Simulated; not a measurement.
# A low-energy model for RuBr2 (1T sheet): bands, U and J, part 2 of 3

Wanted: the parameters of a Hubbard-Kanamori model for RuBr2 (1T sheet).

Non-magnetic PBE, then constrained RPA, plane waves, PAW.

So far. Step 2 (PBE bands and orbital weights): The gap is indirect, with the least direct gap 0.007 eV higher. Step 3 (Constrained RPA: Ru eg, bands c1 to c2, 6×6×1 mesh …): On the Ru eg shell, screening brings the on-site interaction from 9.8 eV down to U = 2.24 eV.

### 4. Constrained RPA: Ru t2g, bands v3 to v1, 6×6×1 mesh, medium accuracy

Level of this step: constrained RPA on PBE, plane waves, PAW.

input.yaml reads:

```yaml
crystal:
  lattice:
    - [0.0, 2.67169847, 2.67169847]
    - [2.67169847, -2.67169847, 0.0]
    - [17.46662, 17.46662, -17.46662]
  atoms:
    - { symbol: Ru, position: [0.0, 0.0, 0.3177617107] }
    - { symbol: Br, position: [0.3333333333, 0.6666666667, 0.3611055257] }
    - { symbol: Br, position: [0.6666666667, 0.3333333333, 0.2744178957] }
  periodic: [true, true, false]
kpoints:
  mp_grid: { grid: [6, 6, 1] }
hamiltonian:
  xc: pbe
scf:
  occupations: { method: gaussian, width: 0.08 }
  n_extra_bands: 19
  max_iter: 150
  lower_state_search: "off"
output:
  crpa:
    kmesh: [6, 6, 1]
    target_bands: [v3, v1]
    projections: [{ species: Ru, l: d, shell: 4, orbitals: [dxz, dyz, dxy] }]
  local_orbitals:
    kmesh: [12, 12, 1]
    orbitals: [{ species: Ru, l: d, shell: 4, orbitals: [dxz, dyz, dxy] }]
    window: { bands: [v3, v1] }
    seedname: lo
```

Command:

```bash
$ dft run input.yaml --threads 4 --pin off --max-ram 14745MiB --backend cpu --events-out ev --progress --plain --runs-dir out
```

Numbers of over 12 decimals in the logs are rounded to 6 here.

The program printed:

```text
[...]
Crystal: 3 atoms, lattice volume = 374.029 Å³
Basis set: ecut = 420 eV, 7349 PW (Γ)
Bands: 34, of which v1, the nominal top of the filled ones, is band 15 counted from 1 (14 counted from 0)
Symmetry: 12 space group operations
[...]
k-points: 7 of 36
[...]
SCF iter   1: F=—  HF=-11445.297056 eV  |F-HF|=—  |Δ(HF+E_count)|=         —  Δρ=1.24e-3  dr2=5.38e-3  ethr=1.77e-3  ⟨swp⟩=11.0  Hψ=1925  notcnv=0  defer=52
[...]
SCF iter   7: F=-11445.300156 eV  HF=-11445.300156 eV  |F-HF|=1.12e-8  |Δ(HF+E_count)|=   1.69e-6  Δρ=2.12e-6  dr2=2.38e-8  ethr=3.33e-10  ⟨swp⟩=18.0  Hψ=2071  notcnv=0
SCF 1 converged in 7 iterations: F = -11445.300156 eV  dr2 = 2.38e-8
[...]
cRPA screening: q 1/36
cRPA screening: q 2/36
cRPA screening: q 8/36 (q-point 3)
cRPA screening: q 14/36 (q-point 4)
cRPA screening: q 17/36 (q-point 8)
cRPA screening: q 23/36 (q-point 9)
cRPA screening: q 35/36 (q-point 15)
SCF converged after 7 iterations
Free energy (F): -11445.300156 eV
[...]
Internal energy: -11445.300156 eV  (E = F + TS)
E sigma→0 (E₀):  -11445.300156 eV
Fermi energy:    -4.139404 eV
[...]
--- Band table (eV; the first three rows and the last of 7) ---
  k-point 0: bands = [... 11 lower, -7.3588, -5.8659, -5.8659, -4.9238, -2.8276, -2.8276, -1.2831 (-1.2831°), -0.4526 (-0.4551°), ... 15 higher]
  k-point 1: bands = [... 11 lower, -7.4062, -5.6964, -5.3888, -4.7499, -3.5289, -3.0291, -0.5493 (-0.5495°), -0.0630 (-0.0656°), ... 15 higher]
  k-point 2: bands = [... 11 lower, -7.7677, -5.7357, -5.1332, -4.8389, -3.4154, -3.0402, 0.1384 (0.1384°), 0.8859 (0.8854°), ... 15 higher]
  k-point 6: bands = [... 11 lower, -8.7554, -5.5270, -4.9325, -4.9325, -3.3320, -3.3320, 1.7794, 2.5318, ... 15 higher]
  ° read free of the cell's end (the report's vacuum.weakly_bound_levels)
[...]
χ-basis size per q: N_G = 1330..1401
[...]
Site 0, 4D, 3 of 5 d orbitals (Wannier functions 1, 2, 3; wannier90's mr 2, 3, 5):
      screened: U = 2.7421 eV, U' = 2.0728 eV, J = 0.3113 eV
      screened, to within: U = 8.2e-3 eV, U' = 8.2e-3 eV, J = 6.1e-4 eV
      bare: V = 12.5996 eV, V' = 11.6119 eV, J = 0.4684 eV
[...]
```

Wall time 2.6 min (4 threads of Arm Neoverse V1, shared host); peak memory 1.8 GiB; 10 min of CPU time.

This step gave:

| Property | Result |
| --- | --- |
| U | 2.742 eV |
| U prime (inter-orbital) | 2.073 eV |
| J | 0.3113 eV |
| bare V | 12.60 eV |
| bare J | 0.4684 eV |
| stated bound on U | 0.008152 eV |
| U over bare V | 0.2176 |
| electrons in the window | 6 |
| head of the constrained inverse dielectric matrix | 0.5674 |
| least eigenvalue of the projection's overlap | 0.7436 |
| target functions | 3 |
| bands in the sums | 30 |
| r.m.s. miss of the model bands | 6.04e-4 eV |
| width of the target bands | 1.138 eV |
| weight of the projected orbitals in the window | 0.8852 |

On the Ru t2g shell, screening brings the on-site interaction from 12.6 eV down to U = 2.74 eV.

Kanamori averages over each shell's functions. Crpa shells, by row:

```csv
site,element,shell,orbitals,U (eV),U' (eV),J (eV),bare V (eV),bare V' (eV),bare J (eV),bound on U (eV)
1,Ru,4D,3,2.742,2.073,0.3113,12.6,11.61,0.4684,0.008152
```

Density-density elements U_iijj, eV. U matrix, by row:

```
orbital  Ru1 dxz  Ru1 dyz  Ru1 dxy
Ru1 dxz    2.742    2.073    2.073
Ru1 dyz    2.073    2.742    2.073
Ru1 dxy    2.073    2.073    2.742
```

Exchange elements U_ijji, eV. J matrix, by row:

| orbital | Ru1 dxz | Ru1 dyz | Ru1 dxy |
| --- | --- | --- | --- |
| Ru1 dxz | - | 0.311 | 0.311 |
| Ru1 dyz | 0.311 | - | 0.311 |
| Ru1 dxy | 0.311 | 0.311 | - |

Projected local orbitals of the target window. The electronic bands at the labelled points (eV, zero at the Fermi level; # counts the bands kept):

| point | #1 | #2 | #3 |
| --- | --- | --- | --- |
| Γ | -1.73 | -1.73 | -0.78 |
| halfway | -1.56 | -1.04 | -0.59 |
| M | -1.66 | -1.07 | -0.92 |
| halfway | -1.40 | -0.98 | -0.87 |
| K | -1.39 | -0.79 | -0.79 |
| halfway | -1.34 | -1.00 | -0.69 |
| Γ | -1.73 | -1.73 | -0.78 |

The same for Kohn-Sham, solved directly:

```csv
point,#1,#2,#3
Γ,-1.73,-1.73,-0.78
M,-1.66,-1.07,-0.92
K,-1.39,-0.79,-0.79
Γ,-1.73,-1.73,-0.78
```

The first set of electronic bands as a text plot (rows in eV):

```
   -0.6 |     ******                                  *****
   -0.7 |           **                                     **
   -0.7 |   **        **                            **
   -0.8 | **                            *  ****              ***
   -0.8 |*              **           ******    ***              *
   -0.8 |                          ** **   **     **
   -0.9 |                 *********  *            **
   -0.9 |                           *
   -1.0 |           ****          **         *****  **
   -1.0 |         **    ****   ***
   -1.1 |                   ***
   -1.1 |       **                                    ***
   -1.2 |
   -1.2 |                                      ***
   -1.3 |                                    **   **
   -1.3 |     **                                    **   **
   -1.4 |                           *********         ***
   -1.4 |                          *                     **
   -1.5 |                         *
   -1.5 |   **                  **                         **
   -1.6 |     ********
   -1.6 |   **        ****     *
   -1.7 | **              *****                              ***
   -1.7 |***                                                    *
         Γ                   M           K                      Γ
```

Onsite levels, by row:

| orbital | level less Fermi level (eV) |
| --- | --- |
| Ru1 dxz | -1.09 |
| Ru1 dyz | -1.09 |
| Ru1 dxy | -1.09 |

Largest distinct elements between sites. Hoppings, by row:

```
   from       to     cell  distance (Å)   t (eV)
Ru1 dxy  Ru1 dxy    0 1 0         3.778  -0.1202
Ru1 dyz  Ru1 dxy  -1 -1 0         3.778  -0.0945
Ru1 dxy  Ru1 dxy   0 -2 0         7.557  -0.0856
Ru1 dxz  Ru1 dxz   -1 0 0         3.778   0.0396
Ru1 dxy  Ru1 dyz   -1 1 0         6.544   0.0312
Ru1 dxz  Ru1 dyz   -1 0 0         3.778   0.0297
Ru1 dyz  Ru1 dyz   -3 0 0         11.34   -0.009
Ru1 dxz  Ru1 dyz    2 0 0         7.557   0.0071
Ru1 dxz  Ru1 dxy  -3 -2 0         9.997   -0.005
Ru1 dyz  Ru1 dyz   -1 1 0         6.544  -0.0045
Ru1 dxz  Ru1 dxz    4 4 0         15.11   -0.004
Ru1 dyz  Ru1 dxz    3 1 0         9.997  -0.0039
```

### 5. Constrained RPA: Ru d, bands v3 to c2, 6×6×1 mesh, medium accuracy

input.yaml, the sections that differ from step 4:

```yaml
output:
  crpa:
    kmesh: [6, 6, 1]
    target_bands: [v3, c2]
    projections: [{ species: Ru, l: d, shell: 4 }]
  local_orbitals:
    kmesh: [12, 12, 1]
    orbitals: [{ species: Ru, l: d, shell: 4 }]
    window: { bands: [v3, c2] }
    seedname: lo
# crystal, kpoints, hamiltonian, scf: as in step 4
```

The program printed:

```text
[...]
Crystal: 3 atoms, lattice volume = 374.029 Å³
Basis set: ecut = 420 eV, 7349 PW (Γ)
Bands: 34, of which v1, the nominal top of the filled ones, is band 15 counted from 1 (14 counted from 0)
Symmetry: 12 space group operations
[...]
k-points: 7 of 36
[...]
SCF iter   1: F=—  HF=-11445.297056 eV  |F-HF|=—  |Δ(HF+E_count)|=         —  Δρ=1.24e-3  dr2=5.38e-3  ethr=1.77e-3  ⟨swp⟩=11.0  Hψ=1925  notcnv=0  defer=52
[...]
SCF iter   7: F=-11445.300156 eV  HF=-11445.300156 eV  |F-HF|=1.12e-8  |Δ(HF+E_count)|=   1.69e-6  Δρ=2.12e-6  dr2=2.38e-8  ethr=3.33e-10  ⟨swp⟩=18.0  Hψ=2071  notcnv=0
SCF 1 converged in 7 iterations: F = -11445.300156 eV  dr2 = 2.38e-8
[...]
cRPA screening: q 1/36
cRPA screening: q 2/36
cRPA screening: q 8/36 (q-point 3)
cRPA screening: q 14/36 (q-point 4)
cRPA screening: q 17/36 (q-point 8)
cRPA screening: q 23/36 (q-point 9)
cRPA screening: q 35/36 (q-point 15)
SCF converged after 7 iterations
Free energy (F): -11445.300156 eV
[...]
Internal energy: -11445.300156 eV  (E = F + TS)
E sigma→0 (E₀):  -11445.300156 eV
Fermi energy:    -4.139404 eV
[...]
--- Band table (eV; the first three rows and the last of 7) ---
  k-point 0: bands = [... 11 lower, -7.3588, -5.8659, -5.8659, -4.9238, -2.8276, -2.8276, -1.2831 (-1.2831°), -0.4526 (-0.4551°), ... 15 higher]
  k-point 1: bands = [... 11 lower, -7.4062, -5.6964, -5.3888, -4.7499, -3.5289, -3.0291, -0.5493 (-0.5495°), -0.0630 (-0.0656°), ... 15 higher]
  k-point 2: bands = [... 11 lower, -7.7677, -5.7357, -5.1332, -4.8389, -3.4154, -3.0402, 0.1384 (0.1384°), 0.8859 (0.8854°), ... 15 higher]
  k-point 6: bands = [... 11 lower, -8.7554, -5.5270, -4.9325, -4.9325, -3.3320, -3.3320, 1.7794, 2.5318, ... 15 higher]
  ° read free of the cell's end (the report's vacuum.weakly_bound_levels)
[...]
χ-basis size per q: N_G = 1330..1401
[...]
Site 0, 4D, 5 of 5 d orbitals (Wannier functions 1, 2, 3, 4, 5; wannier90's mr 1, 2, 3, 4, 5):
      screened: U = 3.8491 eV, U' = 3.1933 eV, J = 0.3036 eV
      screened d-shell averages: U_bar = F0 = 3.3245 eV, J_bar = 0.4347 eV
      screened, to within: U = 6.4e-3 eV, U' = 6.4e-3 eV, J = 4.2e-4 eV
      screened d-shell averages, to within: U_bar = 5.7e-3 eV, J_bar = 6.0e-4 eV
      bare: V = 12.1691 eV, V' = 11.2207 eV, J = 0.4100 eV
      bare d-shell averages: V_bar = F0 = 11.4104 eV, J_bar = 0.5997 eV
[...]
```

Elapsed: 5.4 min, on 4 threads; peak memory 2 GiB.

This step gave:

```
U                                                 : 3.849 eV
U prime (inter-orbital)                           : 3.193 eV
J                                                 : 0.3036 eV
bare V                                            : 12.17 eV
bare J                                            : 0.4100 eV
stated bound on U                                 : 0.006364 eV
U over bare V                                     : 0.3163
electrons in the window                           : 6
head of the constrained inverse dielectric matrix : 0.6896
least eigenvalue of the projection's overlap      : 0.5546
target functions                                  : 5
bands in the sums                                 : 34
r.m.s. miss of the model bands                    : 4.83e-4 eV
width of the target bands                         : 3.038 eV
weight of the projected orbitals in the window    : 0.7722
```

On the Ru d shell, screening brings the on-site interaction from 12.2 eV down to U = 3.85 eV.

Kanamori averages over each shell's functions. Crpa shells, by row:

| site | element | shell | orbitals | U (eV) | U' (eV) | J (eV) | bare V (eV) | bare V' (eV) | bare J (eV) | bound on U (eV) |
| --- | --- | --- | --- | --- | --- | --- | --- | --- | --- | --- |
| 1 | Ru | 4D | 5 | 3.849 | 3.193 | 0.3036 | 12.17 | 11.22 | 0.41 | 0.006364 |

Density-density elements U_iijj, eV. U matrix, by row:

```csv
orbital,Ru1 dz2,Ru1 dxz,Ru1 dyz,Ru1 dx2-y2,Ru1 dxy
Ru1 dz2,3.451,3.24,3.24,2.822,3.022
Ru1 dxz,3.24,4.114,3.369,3.094,3.369
Ru1 dyz,3.24,3.369,4.114,3.094,3.369
Ru1 dx2-y2,2.822,3.094,3.094,3.451,3.313
Ru1 dxy,3.022,3.369,3.369,3.313,4.114
```

Exchange elements U_ijji, eV. J matrix, by row:

```
   orbital  Ru1 dz2  Ru1 dxz  Ru1 dyz  Ru1 dx2-y2  Ru1 dxy
   Ru1 dz2        -    0.239    0.239       0.314    0.336
   Ru1 dxz    0.239        -    0.364       0.304    0.364
   Ru1 dyz    0.239    0.364        -       0.304    0.364
Ru1 dx2-y2    0.314    0.304    0.304           -    0.207
   Ru1 dxy    0.336    0.364    0.364       0.207        -
```

Projected local orbitals of the target window. The electronic bands at the labelled points (eV, zero at the Fermi level; v1 is the highest filled band, c1 the lowest empty one):

```csv
point,v3,v2,v1,c1,c2
Γ,-1.73,-1.73,-0.78,1.31,1.31
halfway,-1.56,-1.04,-0.59,0.49,1.04
M,-1.66,-1.07,-0.92,1.21,1.24
halfway,-1.40,-0.98,-0.87,0.88,1.09
K,-1.39,-0.79,-0.79,0.81,0.81
halfway,-1.34,-1.00,-0.69,0.68,0.68
Γ,-1.73,-1.73,-0.78,1.31,1.31
```

The same for Kohn-Sham, solved directly:

```
point     v3     v2     v1    c1    c2
    Γ  -1.73  -1.73  -0.78  1.31  1.31
    M  -1.66  -1.07  -0.92  1.21  1.24
    K  -1.39  -0.79  -0.79  0.81  0.81
    Γ  -1.73  -1.73  -0.78  1.31  1.31
```

The first set of electronic bands as a text plot (rows in eV):

```
    1.2 |+++++            ++++++                             ++++
    1.1 |     ++++  ++++++++   +++++                       +++++
    1.0 |   ++    ++    ++        + ++       +++++       ++
    0.9 |                          ++ +++++++     ++  +++  ++
    0.7 |     ++      ++             ++++  ++       ++
    0.6 |           ++                       +++++++  +++++
    0.5 |       ++++
    0.4 |
    0.2 |
    0.1 |
    0.0 |
   -0.1 |
   -0.3 |
   -0.4 |
   -0.5 |
   -0.7 |   **********                              *********
   -0.8 |***          ****          **************           ****
   -0.9 |                 **************   **     **
   -1.0 |         ******************         *****  **
   -1.2 |       **                                    ***
   -1.3 |     **                             *********   **
   -1.4 |                         ***********         *****
   -1.5 |   **********         ***                         **
   -1.7 |*****        *********                              ****
         Γ                   M           K                      Γ
```

[end of part 2 of 3]

[Paths, hosts, dates, memory and timing lines, banners, echoed tables and standing remarks are left out of the program output.]

[Logs are printed without paths, hosts, clocks, repeated set-up lines and the standing remarks that a program may print on its own settings, such as how far it seeks lower states.]

[Runs of the session that timed out or met a known fault of the program may be left out.]

[Hosts, paths, dates, database ids (printed as entryN), source tags and the programs' standing remarks are cut or masked in the printed files.]
